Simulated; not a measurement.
# Mo chain started as a strip of triangles: period, moment and channels by functional

Aim: how far do the period, the moment and the conductance of the Mo chain started as a strip of triangles depend on the functional, the datasets and spin-orbit coupling, and at what cost?

Main program and level: unnamed code; DFT PBE, plane waves, PAW; relaxation of a chain's period, in the first sound run; inputs show where later runs differ.

### 1. The starting structure

The cell holds 2 atoms: 2 Mo. Cell: a = 9.000 Å, b = 7.500 Å, c = 3.014 Å, α = 90.0°, β = 90.0°, γ = 90.0°. Vacuum lies along a and b. The structure's axis is c.

### 2. Relaxation of atoms and period, level PBE, cutoff 420 eV

Band widths follow the bond lengths, so the chain is relaxed first. The atoms and the third cell vector are free; the box across stays fixed as vacuum. Moments are seeded so that a magnetic state can form if it lies lower. A Fermi-Dirac smearing is set since the result may be a metal. The pressure printed is a third of the stress's trace over the whole box, vacuum included; only the stress along the axis is relaxed.

The input, input.yaml:

```yaml
crystal:
  lattice:
    - [9.0, 0.0, 0.0]
    - [0.0, 7.5, 0.0]
    - [0.0, 0.0, 3.01378]
  atoms:
    - { symbol: Mo, position: [0.356951111, 0.5, 0.0], spin: 3.0 }
    - { symbol: Mo, position: [0.643048889, 0.5, 0.5], spin: 3.0 }
magnetization:
  spin_polarized: true
kpoints:
  mp_grid: { grid: [1, 1, 27] }
scf:
  occupations: { method: fermi_dirac, width: 0.05 }
hamiltonian:
  xc: pbe
relax:
  cell: { fix: [a, b, alpha, beta, gamma] }
  max_steps: 60
```

On the command line:

```sh
> dft run input.yaml --threads 4 --pin off --max-ram 8192MiB --backend cpu --events-out ev --progress --plain --runs-dir out
```

Numbers of over 12 decimals in the logs are rounded to 6 here.

The program printed:

```text
Engine: dft, aarch64-unknown-linux-gnu
Pseudopotentials: kind: paw
Pseudopotential: Mo, paw, valence charge 14, recommended cutoff 420 eV (normal), Mo.paw
Functional definition: PBE
  parameter kappa = 0.804
  parameter beta = 0.066725
  exchange = pbe_x(kappa = kappa, mu = beta*pi^2/3)
  correlation = pbe_c(beta = beta)
Crystal: 2 atoms, lattice volume = 203.430 Å³
Basis set: ecut = 420 eV, 3949 PW (Γ), exchange–correlation on 128×108×48 points (8 copies of the dense FFT grid, shifted against one another)
Bands: 21, of which v1, the nominal top of the filled ones, is band 14 counted from 1 (13 counted from 0)
Symmetry: 8 space group operations
Space group: Pmma (ITA 51), of the structure as read, at distance tolerance 5.9e-5 Å
Magnetic group: BNS 51.289 (UNI 387), of the structure as read, at distance tolerance 5.9e-5 Å
k-points: 14 of 27
Non-local potential: Mo, projectors of the file, l = 0: 3, l = 1: 2, l = 2: 2, l = 3: 1
PAW form: soft (Blöchl's): semilocal exchange-correlation on the pseudo side does not see the compensation charge
PAW one-centre angular grid: Mo, 590 points (default); XC on 64 Gauss nodes
Initial density: superposition of atomic densities (neutral atoms: chi_scale 0, normalization atom)
Starting moments: Σ|m| = 6 μB on 2 of 2 sites
Initial wavefunctions: pseudopotential atomic-orbital guess
Functional: x = pbe(κ = 0.804, μ = 0.219515), c = pbe(β = 0.066725)
SCF iter   1: F=—  HF=-9902.910846 eV  |F-HF|=—  |Δ(HF+E_count)|=         —  Δρ=1.74e-2 (↑1.74e-2 ↓1.53e-2)  dr2=4.10e0  dr2_m=2.03e-1  M=5.524 μB ∫|m|=5.524 μB  β_m=0.30  ethr=3.10e-3  ⟨swp⟩=5.6  Hψ=2595  notcnv=0
Mixer restart at iter 1: flushing history
preconditioner: auto → LDOS  [metal: Δε(μ)=0.016 eV  Ē_g=3.253 eV  σ=0.050 eV  W_gap=0.08  n_scr=20 (ndim 8)  ℏωp=9.0 eV  f_vac=0.537  D(μ)=4.97/eV (n_scr^D=24)]
spin=Collinear: LDOS preconditioning applied to the charge; magnetization (m = ρ↑ − ρ↓) channel mixes plain (no charge-response kernel on spin).
SCF iter   2: F=—  HF=-9902.385560 eV  |F-HF|=—  |Δ(HF+E_count)|=   5.25e-1  Δρ=1.14e-2 (↑1.14e-2 ↓1.08e-2)  dr2=1.41e0  dr2_m=1.10e-1  M=5.602 μB ∫|m|=5.602 μB  β_m=0.51  ethr=3.10e-3  ⟨swp⟩=2.0  Hψ=1146  notcnv=0  defer=14
SCF iter   3: F=—  HF=-9902.342262 eV  |F-HF|=—  |Δ(HF+E_count)|=   4.33e-2  Δρ=4.51e-3 (↑4.51e-3 ↓3.67e-3)  dr2=5.70e-2  dr2_m=1.94e-2  M=5.598 μB ∫|m|=5.599 μB  β_m=0.65  ethr=3.10e-3  ⟨swp⟩=2.0  Hψ=934  notcnv=0  defer=14
SCF iter   4: F=—  HF=-9902.477386 eV  |F-HF|=—  |Δ(HF+E_count)|=         —  Δρ=5.23e-3 (↑5.23e-3 ↓4.84e-3)  dr2=1.24e-2  dr2_m=4.59e-2  M=4.963 μB ∫|m|=4.985 μB  β_m=0.65  ethr=2.04e-4  ⟨swp⟩=2.4  Hψ=1092  notcnv=0  defer=14
Mixer restart at iter 4: flushing history
SCF iter   5: F=—  HF=-9902.479300 eV  |F-HF|=—  |Δ(HF+E_count)|=   1.91e-3  Δρ=3.00e-3 (↑3.00e-3 ↓2.76e-3)  dr2=3.03e-3  dr2_m=1.49e-2  M=4.821 μB ∫|m|=4.849 μB  β_m=0.83  ethr=4.42e-5  ⟨swp⟩=2.2  Hψ=933  notcnv=0  defer=14
SCF iter   6: F=—  HF=-9902.483108 eV  |F-HF|=—  |Δ(HF+E_count)|=   3.81e-3  Δρ=5.78e-4 (↑4.47e-4 ↓5.78e-4)  dr2=6.26e-4  dr2_m=3.57e-4  M=4.614 μB ∫|m|=4.650 μB  β_m=0.87  ethr=1.08e-5  ⟨swp⟩=2.0  Hψ=1162  notcnv=0  defer=14
SCF iter   7: F=—  HF=-9902.483819 eV  |F-HF|=—  |Δ(HF+E_count)|=   7.11e-4  Δρ=3.49e-4 (↑2.60e-4 ↓3.49e-4)  dr2=2.18e-4  dr2_m=1.39e-4  M=4.569 μB ∫|m|=4.605 μB  β_m=0.94  ethr=2.23e-6  ⟨swp⟩=2.2  Hψ=1058  notcnv=0  defer=10
SCF iter   8: F=—  HF=-9902.484153 eV  |F-HF|=—  |Δ(HF+E_count)|=   3.34e-4  Δρ=1.88e-4 (↑1.67e-4 ↓1.88e-4)  dr2=6.94e-5  dr2_m=5.01e-5  M=4.523 μB ∫|m|=4.558 μB  β_m=0.97  ethr=7.78e-7  ⟨swp⟩=2.0  Hψ=996  notcnv=0  defer=10
SCF iter   9: F=—  HF=-9902.484276 eV  |F-HF|=—  |Δ(HF+E_count)|=   1.23e-4  Δρ=8.81e-5 (↑8.81e-5 ↓8.47e-5)  dr2=1.19e-5  dr2_m=1.11e-5  M=4.492 μB ∫|m|=4.526 μB  β_m=0.98  ethr=2.48e-7  ⟨swp⟩=2.3  Hψ=1107  notcnv=0  defer=10
SCF iter  10: F=—  HF=-9902.484308 eV  |F-HF|=—  |Δ(HF+E_count)|=   3.23e-5  Δρ=3.16e-5 (↑1.50e-5 ↓3.16e-5)  dr2=2.48e-6  dr2_m=7.63e-7  M=4.473 μB ∫|m|=4.506 μB  β_m=0.99  ethr=4.25e-8  ⟨swp⟩=2.6  Hψ=1038  notcnv=0  defer=10
SCF iter  11: F=—  HF=-9902.484311 eV  |F-HF|=—  |Δ(HF+E_count)|=   2.93e-6  Δρ=9.85e-6 (↑9.11e-6 ↓9.85e-6)  dr2=1.88e-7  dr2_m=9.64e-8  M=4.468 μB ∫|m|=4.501 μB  β_m=1.00  ethr=8.86e-9  ⟨swp⟩=2.2  Hψ=1006  notcnv=0  defer=10
SCF iter  12: F=—  HF=-9902.484312 eV  |F-HF|=—  |Δ(HF+E_count)|=   8.27e-7  Δρ=3.76e-6 (↑3.04e-6 ↓3.76e-6)  dr2=1.94e-8  dr2_m=1.62e-8  M=4.467 μB ∫|m|=4.500 μB  β_m=1.00  ethr=6.72e-10  ⟨swp⟩=2.0  Hψ=1015  notcnv=0  defer=10
SCF iter  13: F=-9902.484312 eV  HF=-9902.484312 eV  |F-HF|=1.21e-9  |Δ(HF+E_count)|=   6.85e-8  Δρ=9.36e-7 (↑9.36e-7 ↓8.83e-7)  dr2=3.08e-9  dr2_m=1.09e-9  M=4.468 μB ∫|m|=4.501 μB  ethr=6.93e-11  ⟨swp⟩=2.1  Hψ=1976  notcnv=0
SCF 1 converged in 13 iterations: F = -9902.484312 eV  dr2 = 3.08e-9
  greatest PAW one-centre occupation: 0.999 electrons in one spin orbital (limit 2), on the Mo atom at site 1 (counted from 0), in its partial waves of l = 0
relax step   1: F+E_penalty+E_count = -9902.48431173 eV  Δ(F+E_penalty+E_count) = +0.000e0 eV  max|allowed force component| = 2.869e0 eV/Å  Δτ_max = 0.0000 Å  P = -5.139 GPa  Ω = 203.430 Å³  fix = [a, b, alpha, beta, gamma]  reactions: a -5.698, b -0.168 GPa  (13 SCF iters, dr2 threshold 1.00e-7 eV, accepted)
Crystal: 2 atoms, lattice volume = 197.089 Å³
Basis set: ecut = 420 eV, 3831 PW (Γ), exchange–correlation on 128×108×48 points (8 copies of the dense FFT grid, shifted against one another)
Initial density: handed on by an earlier stage of this run
Starting moments: Σ|m| = 6 μB on 2 of 2 sites; this step starts from the density that it was given
Initial wavefunctions: those handed on with the density
iter 1 solved again at ethr=9.54e-4 eV; its pass at ethr=3.10e-3 eV (dr2=2.67e-1 eV) is discarded
SCF iter   1: F=—  HF=-9903.854303 eV  |F-HF|=—  |Δ(HF+E_count)|=         —  Δρ=2.25e-2 (↑2.25e-2 ↓1.99e-2)  dr2=2.71e-1  dr2_m=7.49e-1  M=2.835 μB ∫|m|=2.856 μB  β_m=0.30  ethr=9.54e-4  ⟨swp⟩=1.0  Hψ=3595  notcnv=0
preconditioner: auto → LDOS  [metal: Δε(μ)=0.032 eV  Ē_g=3.281 eV  σ=0.050 eV  W_gap=0.16  n_scr=20 (ndim 8)  ℏωp=9.2 eV  f_vac=0.585  D(μ)=6.36/eV (n_scr^D=48)]
spin=Collinear: LDOS preconditioning applied to the charge; magnetization (m = ρ↑ − ρ↓) channel mixes plain (no charge-response kernel on spin).
SCF iter   2: F=—  HF=-9903.923631 eV  |F-HF|=—  |Δ(HF+E_count)|=   6.93e-2  Δρ=1.69e-2 (↑1.69e-2 ↓1.45e-2)  dr2=1.02e-1  dr2_m=4.20e-1  M=2.715 μB ∫|m|=2.737 μB  β_m=0.65  ethr=9.54e-4  ⟨swp⟩=2.0  Hψ=775  notcnv=0
[...]
relax step   7: F+E_penalty+E_count = -9906.04379542 eV  Δ(F+E_penalty+E_count) = -3.577e-2 eV  max|allowed force component| = 3.948e-1 eV/Å  Δτ_max = 0.0144 Å  P = +0.094 GPa  Ω = 208.617 Å³  energy of the carried Pulay correction = -1.889e-4 eV  fix = [a, b, alpha, beta, gamma]  reactions: a +0.350, b -0.356 GPa  (9 SCF iters, dr2 threshold 2.00e-7 eV, accepted)
[...]
relax step   8: F+E_penalty+E_count = -9906.04627914 eV  Δ(F+E_penalty+E_count) = -2.484e-3 eV  max|allowed force component| = 5.524e-2 eV/Å  Δτ_max = 0.0053 Å  P = -0.120 GPa  Ω = 208.717 Å³  energy of the carried Pulay correction = -1.925e-4 eV  fix = [a, b, alpha, beta, gamma]  reactions: a -0.058, b -0.356 GPa  (8 SCF iters, dr2 threshold 2.00e-7 eV, accepted)
[...]
relax step   9: F+E_penalty+E_count = -9906.04633187 eV  Δ(F+E_penalty+E_count) = -5.273e-5 eV  max|allowed force component| = 8.865e-4 eV/Å  Δτ_max = 0.0008 Å  P = -0.160 GPa  Ω = 208.787 Å³  energy of the carried Pulay correction = -1.950e-4 eV  fix = [a, b, alpha, beta, gamma]  reactions: a -0.124, b -0.356 GPa  (6 SCF iters, dr2 threshold 1.91e-7 eV, accepted)
Initial wavefunctions: pseudopotential atomic-orbital guess (no wavefunctions were taken with the density)
iter 1 solved again at ethr=5.02e-7 eV; its pass at ethr=3.10e-3 eV (dr2=1.41e-4 eV) is discarded
SCF iter   1: F=—  HF=-9906.045516 eV  |F-HF|=—  |Δ(HF+E_count)|=         —  Δρ=2.93e-5 (↑2.93e-5 ↓2.93e-5)  dr2=2.58e-6  dr2_m=2.79e-11  M=0.000 μB ∫|m|=0.000 μB  β_m=0.65  ethr=5.02e-7  ⟨swp⟩=3.2  Hψ=4436  notcnv=0
preconditioner: auto → Resta (q_TF=auto, 1.952 Å⁻¹)  ε∞=5.6  [insulator: Δε(μ)=0.169 eV  Ē_g=4.158 eV  σ=0.050 eV  W_gap=0.68  n_scr=20 (ndim 8)  ℏωp=8.9 eV  f_vac=0.626  D(μ)=1.06/eV (n_scr^D=4)  ε∞_Penn≈5.6  vacuum switching on, ρ_ref=1.3e-3 e/Å³]
spin=Collinear: Resta preconditioning applied to the charge; magnetization (m = ρ↑ − ρ↓) channel mixes plain (no charge-response kernel on spin).
SCF iter   2: F=—  HF=-9906.046253 eV  |F-HF|=—  |Δ(HF+E_count)|=   7.37e-4  Δρ=1.08e-5 (↑1.08e-5 ↓1.08e-5)  dr2=5.33e-7  dr2_m=1.38e-11  M=0.000 μB ∫|m|=0.000 μB  β_m=0.43  ethr=9.23e-9  ⟨swp⟩=3.0  Hψ=1016  notcnv=0
SCF iter   3: F=—  HF=-9906.046336 eV  |F-HF|=—  |Δ(HF+E_count)|=   8.27e-5  Δρ=8.24e-6 (↑8.24e-6 ↓8.22e-6)  dr2=1.65e-7  dr2_m=1.07e-11  M=0.000 μB ∫|m|=0.000 μB  β_m=0.71  ethr=1.90e-9  ⟨swp⟩=2.6  Hψ=758  notcnv=0
SCF iter   4: F=—  HF=-9906.046496 eV  |F-HF|=—  |Δ(HF+E_count)|=   1.60e-4  Δρ=2.23e-6 (↑2.22e-6 ↓2.23e-6)  dr2=7.20e-8  dr2_m=4.14e-12  M=0.000 μB ∫|m|=0.000 μB  β_m=0.86  ethr=5.90e-10  ⟨swp⟩=3.1  Hψ=986  notcnv=0
SCF iter   5: F=—  HF=-9906.046516 eV  |F-HF|=—  |Δ(HF+E_count)|=   1.95e-5  Δρ=5.53e-7 (↑5.53e-7 ↓5.52e-7)  dr2=1.58e-8  dr2_m=1.02e-12  M=0.000 μB ∫|m|=0.000 μB  β_m=0.86  ethr=2.57e-10  ⟨swp⟩=3.0  Hψ=896  notcnv=0
SCF iter   6: F=—  HF=-9906.046517 eV  |F-HF|=—  |Δ(HF+E_count)|=   9.30e-7  Δρ=2.68e-7 (↑2.68e-7 ↓2.67e-7)  dr2=4.13e-9  dr2_m=2.77e-13  M=0.000 μB ∫|m|=0.000 μB  β_m=0.93  ethr=5.65e-11  ⟨swp⟩=2.1  Hψ=684  notcnv=0
SCF iter   7: F=—  HF=-9906.046517 eV  |F-HF|=—  |Δ(HF+E_count)|=   3.91e-8  Δρ=6.08e-8 (↑6.05e-8 ↓6.08e-8)  dr2=1.07e-10  dr2_m=1.93e-14  M=0.000 μB ∫|m|=0.000 μB  β_m=0.95  ethr=1.48e-11  ⟨swp⟩=2.1  Hψ=718  notcnv=0
SCF iter   8: F=—  HF=-9906.046541 eV  |F-HF|=—  |Δ(HF+E_count)|=   2.42e-5  Δρ=1.81e-7 (↑1.81e-7 ↓1.81e-7)  dr2=1.71e-9  dr2_m=1.76e-15  M=0.000 μB ∫|m|=0.000 μB  β_m=0.95  ethr=1.00e-12  ⟨swp⟩=4.7  Hψ=1276  notcnv=0
SCF iter   9: F=—  HF=-9906.046541 eV  |F-HF|=—  |Δ(HF+E_count)|=   1.33e-9  Δρ=1.74e-7 (↑1.74e-7 ↓1.73e-7)  dr2=1.58e-9  dr2_m=2.58e-15  M=0.000 μB ∫|m|=0.000 μB  β_m=0.98  ethr=1.00e-12  ⟨swp⟩=1.9  Hψ=614  notcnv=0
SCF iter  10: F=—  HF=-9906.046541 eV  |F-HF|=—  |Δ(HF+E_count)|=   8.12e-9  Δρ=9.97e-8 (↑9.97e-8 ↓9.96e-8)  dr2=3.83e-10  dr2_m=1.20e-13  M=0.000 μB ∫|m|=0.000 μB  β_m=0.99  ethr=1.00e-12  ⟨swp⟩=3.0  Hψ=794  notcnv=0
SCF iter  11: F=—  HF=-9906.046541 eV  |F-HF|=—  |Δ(HF+E_count)|=   1.45e-9  Δρ=5.26e-8 (↑5.25e-8 ↓5.26e-8)  dr2=1.46e-10  dr2_m=2.12e-15  M=0.000 μB ∫|m|=0.000 μB  β_m=0.99  ethr=1.00e-12  ⟨swp⟩=2.0  Hψ=682  notcnv=0
SCF iter  12: F=-9906.046541 eV  HF=-9906.046541 eV  |F-HF|=5.46e-12  |Δ(HF+E_count)|=  8.04e-10  Δρ=3.78e-9 (↑3.75e-9 ↓3.78e-9)  dr2=2.25e-13  dr2_m=2.13e-16  M=0.000 μB ∫|m|=0.000 μB  ethr=1.00e-12  ⟨swp⟩=5.0  Hψ=2480  notcnv=0
the starting moments were not kept: the SCF closed with an absolute magnetisation of 8.0e-8 μB, where they sum to 6 μB in size (2 sites). That is at most 0.1 of that sum. Measured as dr2_m measures the in/out step, that magnetisation stands 2.8e-16 eV from none, at or under the dr2_threshold of 2.0e-11 eV: it is no larger than a step whose dr2_m would equal this threshold.
SCF 10 converged in 12 iterations: F = -9906.046541 eV  dr2 = 2.25e-13
relax step  10: F+E_penalty+E_count = -9906.04654111 eV  Δ(F+E_penalty+E_count) = -2.092e-4 eV  max|allowed force component| = 7.268e-4 eV/Å  Δτ_max = 0.0000 Å  P = -0.159 GPa  Ω = 208.787 Å³  fix = [a, b, alpha, beta, gamma]  reactions: a -0.123, b -0.356 GPa  stress off target by 1.21e-3 GPa on what of the cell is left free  SCF on the basis re-selected at this cell (its energy is not comparable with the rows above)  (12 SCF iters)
basis re-selected at this cell: Δ(F+E_penalty+E_count) = -2.092e-4 eV, ΔP = +0.000 GPa vs the last step (what re-selecting the basis moved, of the pressure what is left beyond the Pulay correction that the steps carried, after the strain that the cell walked since its last selection, with what the two solves' SCF thresholds leave and, on support functions, any second-order correction that the steps lacked; it is no m [...]
SCF converged after 12 iterations
Magnetization: 0.0000 μB (14.0000 up, 14.0000 down)
Absolute magnetization: 0.0000 μB (∫|ρ↑−ρ↓|, with the PAW one-centre terms)
Spin contamination: 0.0000 ħ² per cell (⟨S²⟩ above its minimum at these occupations)
Per-site moments (μB) at R_I (Å): [(-1.656380060425177e-9, 0.913834), (-1.6563800892024558e-9, 0.913834)]
Free energy (F): -9906.046541 eV
Harris-Foulkes:  -9906.046541 eV  (|F-HF|=5.46e-12)
Internal energy: -9906.036783 eV  (E = F + TS)
E sigma→0 (E₀):  -9906.041662 eV
Entropy (-TS):   -0.009758 eV (-4.879 meV/atom)
Fermi energy:    0.423268 eV
--- Per-component energies (eV) ---
  E_band       = -678.302156
  E_kinetic    = 884.237390
  E_local      = -7156.010244  (includes V_loc(G=0)·N_el)
  E_nonlocal   = 295.955119
  E_hartree    = 3020.576164
  E_xc         = -361.590088
  E_vxc        = -450.504939  (∫ρ·V_xc dr)
  E_paw        = -6406.206938  (= ΣΔE_a)
  E_vpaw       = -293.131855  (= ΣTr[D̂ρ^β])
  E_aug_tail   = 0.000085  (compensation charges beyond the density's cutoff)
  E_ewald      = -182.998270
  E_smearing   = -0.009758  (= −TS)
  E_closure    = 0.000000  (closes the sum)
  Σ components = -9906.046541   (vs F -9906.046541, Δ=0.00e0)
--- Forces (eV/Å), atoms counted from 1 ---
  atom   1  Mo    -0.00072676     0.00000000     0.00000000
  atom   2  Mo     0.00072676     0.00000000     0.00000000
  max |Σ_I F_I| component: 0.00e0 eV/Å
--- Stress (GPa, compression-positive) ---
       -0.123456       0.000000       0.000000
        0.000000      -0.356159       0.000000
        0.000000       0.000000       0.001212
  P = ⅓ Tr σ = -0.1595 GPa (-1.595 kbar)
--- Relaxed structure (9 steps of the walk, 8 accepted, 1 SCFs on fresh bases) ---
  F+E_penalty+E_count = -9906.04654111 eV   max|allowed force component| = 7.268e-4 eV/Å   (the final SCF, on the basis selected at the relaxed cell)
  cell:  # Å, volume = 208.7868 Å³
    - [9.0, 0.0, 0.0]
    - [0.0, 7.5, 0.0]
    - [0.0, 0.0, 3.093137]
  atoms:
    - { symbol: Mo, position: [0.411880, 0.5, 0.0] }
    - { symbol: Mo, position: [0.588120, 0.5, 0.500000] }
```

Run time: 24 s. Hardware: 4 threads of Arm Neoverse V2, shared host; peak memory 0.51 GiB; 88 s of CPU time.

Step by step:

| step | energy less that of the first step (eV) | largest force component (eV/Å) | pressure (GPa) | volume (Å³) |
| --- | --- | --- | --- | --- |
| 1 | 0.0000 | 2.8689 | -5.14 | 203.43 |
| 2 | -1.5637 | 3.8807 | -4.91 | 197.09 |
| 3 | -3.1120 | 3.0963 | -0.87 | 194.25 |
| 4 | -2.3536 | 8.7820 | 7.22 | 196.18 |
| 5 | -3.4194 | 0.8807 | 0.51 | 197.64 |
| 6 | -3.5237 | 0.2389 | 0.68 | 202.73 |
| 7 | -3.5595 | 0.3948 | 0.09 | 208.62 |
| 8 | -3.5620 | 0.0552 | -0.12 | 208.72 |
| 9 | -3.5620 | 0.0009 | -0.16 | 208.79 |
| 10* | -3.5622 | 0.0007 | -0.16 | 208.79 |

Relaxation steps marked * repeat the geometry before them on a plane-wave basis chosen anew for their cell, so energy and pressure can jump there. Relaxation step 4 was tried and not accepted.

The run keeps the 8 symmetry operations that it works with, so distortions that break them were not tested.

| cell as run | before | after | change |
| --- | --- | --- | --- |
| c (Å) | 3.014 | 3.093 | +2.6 % |

The atoms that moved most (Å, along periodic axes as changes of fractional coordinates times the final cell, across vacuum about the mean position):

| atom | dx | dy | dz | length |
| --- | --- | --- | --- | --- |
| Mo1 | 0.494 | 0.000 | 0.000 | 0.494 |
| Mo2 | -0.494 | 0.000 | 0.000 | 0.494 |

The relaxed structure:

```cif
data_structure
_symmetry_space_group_name_H-M 'P 1'
_symmetry_Int_Tables_number 1
_cell_length_a 9.0000
_cell_length_b 7.5000
_cell_length_c 3.0931
_cell_angle_alpha 90.000
_cell_angle_beta 90.000
_cell_angle_gamma 90.000
_cell_volume 208.79
loop_
_atom_site_label
_atom_site_type_symbol
_atom_site_fract_x
_atom_site_fract_y
_atom_site_fract_z
_atom_site_occupancy
Mo1 Mo 0.41188 0.50000 0.00000 1
Mo2 Mo 0.58812 0.50000 0.50000 1
```

Numbers from this step:

| Property | Result |
| --- | --- |
| energy at zero smearing | -9906.0417 eV |
| cell length along the wire | 3.093 Å |

The cell's length comes to 3.093 Å with no moment.

(Continued in part 2 of 4.)

[Logs are printed without paths, hosts, clocks, repeated set-up lines and the standing remarks that a program may print on its own settings, such as how far it seeks lower states.]

[Hosts, paths, dates, database ids (printed as entryN), source tags and the programs' standing remarks are cut or masked in the printed files.]
